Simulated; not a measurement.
# Simulated STM of Co monolayer on Hf(0001), started antiferromagnetic, part 2 of 2

Wanted: filled- and empty-state images of Co monolayer on Hf(0001), started antiferromagnetic.

Plane-wave DFT, PBE, built-in PAW (the session's first sound run).

So far. Step 2 (Relaxing the slab): The work function of the upper face is 4.06 eV.

In doubt: warnings of the run leave room for a lower electronic state (step 4), so energies may not be the lowest and differences between runs may mislead.

## (3) Band densities for the images (continued)

States from 0 to 2 eV. Table of planar mean of the window's density by height over the top atom:

| height over the top atom (Å) | planar mean of the window's density (e/Å³) |
| --- | --- |
| 1.50 | 0.0222 |
| 1.75 | 0.0156 |
| 2.00 | 0.0106 |
| 2.25 | 0.00707 |
| 2.50 | 0.00467 |
| 2.75 | 0.00305 |
| 3.00 | 0.00198 |
| 3.25 | 0.00127 |
| 3.50 | 8.1e-4 |
| 3.75 | 5.1e-4 |
| 4.00 | 3.2e-4 |
| 4.25 | 2.0e-4 |
| 4.50 | 1.3e-4 |
| 4.75 | 7.9e-5 |
| 5.00 | 4.9e-5 |
| 5.25 | 3.0e-5 |
| 5.50 | 1.9e-5 |
| 5.75 | 1.2e-5 |
| 6.00 | 7.3e-6 |
| 6.25 | 4.6e-6 |
| 6.50 | 2.8e-6 |
| 6.75 | 1.8e-6 |
| 7.00 | 1.1e-6 |

Projected DOS per atom over height of the atomic layer and energy from the Fermi level. Layers: Hf2 Hf2 Hf2 Hf2 Co2 from below.

Ten even steps from '_' (0.09 states/eV) to '@' (4.51 states/eV), each cell a mean:
```
--....::__
..________
--..::::__
..::::::..
..::::::__
::--::::..
----::::..
--::::::::
==..::..::
==....__--
::..--..**
------..@@
::::....@@
......::%%
........::
......--==
......::..
__......__
______..__
__________
__________
__________
```
Columns: height of the atomic layer (Å) from 8.5 to 17.9 (not evenly spaced); rows upwards: energy from the Fermi level (eV) from -4.97 to 3.36.

Spin density in the ca plane at fractional y = 0.000, with atoms of Hf and Co within 0.2 Å of it.

Values in units of 1e-1 e/Å³, 9 rows by 16 columns, each cell a mean:
```
 0.0  0.0  0.0  0.0  0.0  0.1  0.1 -0.1  2.2  3.4  0.1  0.0  0.0  0.0  0.0  0.0
 0.0  0.0  0.0  0.0  0.0  0.0  0.0 -0.1  0.0  0.1  0.0  0.0  0.0  0.0  0.0  0.0
 0.0  0.0  0.0  0.0  0.0  0.0  0.0  0.0  0.0  0.0  0.0  0.0  0.0  0.0  0.0  0.0
 0.0  0.0  0.0  0.0  0.0  0.0 -0.1  0.1 -0.8 -1.6 -0.1  0.0  0.0  0.0  0.0  0.0
 0.0  0.0  0.0  0.0 -0.1 -0.1 -0.1  0.1 -5.7 -8.6 -0.2  0.0  0.0  0.0  0.0  0.0
 0.0  0.0  0.0  0.0  0.0  0.0  0.0  0.1 -0.3 -0.5 -0.1  0.0  0.0  0.0  0.0  0.0
 0.0  0.0  0.0  0.0  0.0  0.0  0.0  0.0  0.0  0.0  0.0  0.0  0.0  0.0  0.0  0.0
 0.0  0.0  0.0  0.0  0.0  0.0  0.0 -0.1  0.0  0.3  0.0  0.0  0.0  0.0  0.0  0.0
 0.0  0.0  0.0  0.0  0.1  0.1  0.1 -0.1  4.5  7.0  0.2  0.0  0.0  0.0  0.0  0.0
```
Columns run along c (16.0 Å, from fractional 0.34 to 0.94 of the cell), rows up along a (6.4 Å). Atoms in or near the plane, at fractional coordinates: Hf at (0.51, 0.00), Hf at (0.51, 0.50), Co at (0.67, 0.00), Co at (0.67, 0.50).

Band density in the ca plane at fractional y = 0.000, with atoms of Hf and Co within 0.2 Å of it.

Ten steps, logarithmic in the rise over the least value, from '0' (0.00 × 1e-1 Å⁻³) to '9' (9.71 × 1e-1 Å⁻³), each cell a mean:
```
33211111122222221111001588421000000000000000
32111111111122211111001255210000000000000000
21111111111111111111101122100000000000000000
21111111111111111111100011000000000000000000
21111111111111111011100000000000000000000000
21111111111111111011101122100000000000000000
32111111111222211111101355210000000000000000
33211111122222221111001588421000000000000000
33211111122222321111002699531000000000000000
32111111112222221111001377310000000000000000
21111111111121111111001244210000000000000000
21111111111111111111100111100000000000000000
21111111111111111011100000000000000000000000
21111111111111111011100111000000000000000000
21111111111122111111101243100000000000000000
32111111112222211111001376310000000000000000
33211111122222321111002699531000000000000000
```
Columns run along c (16.0 Å, from fractional 0.34 to 0.94 of the cell), rows up along a (6.4 Å). Atoms in or near the plane, at fractional coordinates: Hf at (0.51, 0.00), Hf at (0.51, 0.50), Co at (0.67, 0.00), Co at (0.67, 0.50).

Band density in the ca plane at fractional y = 0.000, with atoms of Hf and Co within 0.2 Å of it.

Ten steps, logarithmic in the rise over the least value, from '0' (0.0 Å⁻³) to '9' (4.8 Å⁻³), each cell a mean:
```
22111111112222221110002588420000000000000000
21111111111122111110001354310000000000000000
11111111111122111110001122100000000000000000
11111111111111111100000011000000000000000000
11111111111111111100000010000000000000000000
11111111111122111110001122100000000000000000
21111111111122111110001354310000000000000000
22111111112222221110002588420000000000000000
22211111112222221110002599520000000000000000
22111111111222111110001466410000000000000000
11111111111122111110001233210000000000000000
11111111111111111100000111100000000000000000
11111111111111111100000000000000000000000000
11111111111111111100000111100000000000000000
11111111111122111110001233210000000000000000
22111111111222211110001476310000000000000000
22211111112222221110002699520000000000000000
```
Columns run along c (16.0 Å, from fractional 0.34 to 0.94 of the cell), rows up along a (6.4 Å). Atoms in or near the plane, at fractional coordinates: Hf at (0.51, 0.00), Hf at (0.51, 0.50), Co at (0.67, 0.00), Co at (0.67, 0.50).

By hand: a state at energy E under a flat barrier decays with κ = 0.512 √(barrier in eV) Å⁻¹. For the window at +0.3 V the mean barrier is 4.05 − (+0.15) = 3.90 eV, so κ = 1.01 Å⁻¹ for states at the zone centre; the fit gives 1.12 Å⁻¹. It is larger, as for states with momentum along the surface, which decay faster.

Over the biases and setpoints the corrugation runs from 0.0042 to 0.14 Å.

## (4) A changed input

A run with a changed input: it repeats the earlier run that gave the images with kpoints.mp_grid.grid from [12, 24, 1] to [3, 6, 1]; its output block differs too.

Contents of input.yaml:

```yaml
crystal:
  lattice:
    - [6.4, 0.0, 0.0]
    - [1.6, 2.7712812921, 0.0]
    - [0.0, 0.0, 26.6995584]
  atoms:
    - { symbol: Hf, position: [0.0, 0.0, 0.3183573253] }
    - { symbol: Hf, position: [0.5, 0.0, 0.3183573253] }
    - { symbol: Hf, position: [0.33333333, 0.66666667, 0.4131603914] }
    - { symbol: Hf, position: [0.83333333, 0.66666667, 0.4131603914] }
    - { symbol: Hf, position: [-0.0001594227, 0.0001594227, 0.508537696] }
    - { symbol: Hf, position: [0.499840715, 0.000159285, 0.5085379946] }
    - { symbol: Hf, position: [0.3327382347, 0.6672617653, 0.6077218398] }
    - { symbol: Hf, position: [0.8327445655, 0.6672554345, 0.6077218531] }
    - { symbol: Co, position: [-0.0008619249, 0.0008619249, 0.6705008594], spin: 3.0 }
    - { symbol: Co, position: [0.4991398953, 0.0008601047, 0.6705001433], spin: -3.0 }
magnetization:
  spin_polarized: true
kpoints:
  mp_grid: { grid: [3, 6, 1] }
hamiltonian:
  xc: pbe
scf:
  occupations: { method: fermi_dirac, width: 0.05 }
  convergence: { dr2_threshold: 1.0e-09 }
  n_extra_bands: 22
efield:
  axis: 3
  dipole_correction: true
  ramp_position: 0.97
  ramp_width: 0.06
output:
  band_densities: [{ e_range: [-1.0, 0] }, { e_range: [0, 1.0] }]
  write_potential: true
  write_density: true
  volumetric_format: npy
```

On the command line:

```bash
$ dft run input.yaml --threads 4 --pin off --max-ram 6144MiB --backend cpu --events-out ev --progress --plain --runs-dir out
```

Run time: 17 min. Hardware: 4 threads of Arm Neoverse V2, shared host; peak memory 3 GiB.

| quantity | this run | earlier run | difference |
| --- | --- | --- | --- |
| work function, upper face (eV) | 4.054 | 4.049 | 0.0049 |
| work function, lower face (eV) | 4.349 | 4.424 | -0.075 |
| dipole along the normal (e·Å) | 0.02891 | 0.03672 | -0.0078 |
| total moment (μB) | -1.005 | -1.60e-6 | -1.0 |
| decay constant at -1 V (Å⁻¹) | 1.108 | 1.106 | 0.0020 |
| corrugation at -1 V, setpoint from 3 Å (Å) | 0.06812 | 0.05107 | 0.017 |
| corrugation at -1 V, setpoint from 3 Å, polarised tip (Å) | 0.1024 | 0.09118 | 0.011 |
| decay constant at +1 V (Å⁻¹) | 0.9853 | 0.9889 | -0.0037 |
| corrugation at +1 V, setpoint from 3 Å (Å) | 0.1334 | 0.1276 | 0.0058 |

What moves beyond 0.01 in its unit (for the dipole 0.5 % and 5e-5 e·Å, for corrugations under 0.1 Å a tenth of their size): total moment (-1 μB), dipole along the normal (-0.0078 e·Å), work function, lower face (-0.0747 eV), corrugation at -1 V, setpoint from 3 Å (+0.017 Å) and corrugation at -1 V, setpoint from 3 Å, polarised tip (+0.0113 Å).

The change shows in the results, which are not taken further.

## (5) A changed input

Another changed input: it repeats the earlier run that gave the images with scf.mixing.preconditioner to kerker; its output block differs too.

input.yaml: that of step 4 with these lines changed.

```diff
@@ -19,3 +19,3 @@
 kpoints:
-  mp_grid: { grid: [3, 6, 1] }
+  mp_grid: { grid: [12, 24, 1] }
 hamiltonian:
@@ -26,2 +26,3 @@
   n_extra_bands: 22
+  mixing: { preconditioner: kerker }
 efield:
```

Run time: 47 min. Hardware: 4 threads; peak memory 4.8 GiB.

Residual by cycle:

cycle, log10 residual and a bar from the least value:
```
        1        2.0 ##############################
       10        0.3 ######################
       19       -0.8 #################
       28       -1.0 ################
       37       -1.1 ################
       46       -1.7 #############
       55       -1.6 #############
       64       -1.9 ############
       73       -1.9 ############
       82       -1.9 ############
       91       -2.6 #########
      100       -4.5
```

The run stopped without converging, so none of its numbers is a property of the system.

After 100 cycles the residual stands at 3.3e-5, still falling.

The program's message: “Error: did not converge after 100 iterations: dr2 = 3.27e-5 (threshold 1.00e-9), under the density mixer `broyden`, which `scf.mixing.algorithm: auto` chose by the deck's other keys (type `scf.mixing. …”

## (6) Results

| Property | Result |
| --- | --- |
| work function | 4.05 eV |
| filled states, sample bias -0.3 V, setpoint the mean density at 3 Å | corrugation 0.11 Å, highest over Co |
| filled states, sample bias -0.3 V, setpoint the mean density at 5 Å | corrugation 0.0092 Å, too flat to name a site |
| filled states, sample bias -1 V, setpoint the mean density at 3 Å | corrugation 0.051 Å, highest over Co |
| filled states, sample bias -1 V, setpoint the mean density at 5 Å | corrugation 0.0042 Å, too flat to name a site |
| filled states, sample bias -2 V, setpoint the mean density at 3 Å | corrugation 0.025 Å, highest over Co |
| filled states, sample bias -2 V, setpoint the mean density at 5 Å | corrugation 0.0056 Å, too flat to name a site |
| empty states, sample bias +0.3 V, setpoint the mean density at 3 Å | corrugation 0.14 Å, highest over Co |
| empty states, sample bias +0.3 V, setpoint the mean density at 5 Å | corrugation 0.019 Å, highest over Co |
| empty states, sample bias +1 V, setpoint the mean density at 3 Å | corrugation 0.13 Å, highest over Co |
| empty states, sample bias +1 V, setpoint the mean density at 5 Å | corrugation 0.012 Å, highest over Co |
| empty states, sample bias +2 V, setpoint the mean density at 3 Å | corrugation 0.079 Å, highest over Co |
| empty states, sample bias +2 V, setpoint the mean density at 5 Å | corrugation 0.0054 Å, too flat to name a site |

The bright spots lie over Co in the filled states and over Co in the empty states, with corrugations from 0.0042 to 0.14 Å. Between 3 and 5 Å the density falls as exp(−2κz) with κ from 0.93 to 1.16 Å⁻¹, so the current drops by a factor of 6.4 to 10 per ångström. A spin-polarised tip changes the corrugation; over all biases run the largest change is from 0.019 to 0.14 Å. Atoms of opposite moment, alike to a plain tip, then look different. The Tersoff-Hamann model takes an s-wave tip and leaves out forces between tip and sample. The in-plane cell was held at the value typed in, not relaxed. The program found another magnetic order that lies lower in at least one run, so the order shown is not the ground state. Spin-orbit coupling is left out, which matters for the bands of elements this heavy. The program flags that a lower electronic or magnetic state may exist in some of these runs, so differences between them are in doubt.

[Logs are printed without paths, hosts, clocks, repeated set-up lines and the standing remarks that a program may print on its own settings, such as how far it seeks lower states.]

[Hosts, paths, dates, database ids (printed as entryN), source tags and the programs' standing remarks are cut or masked in the printed files.]
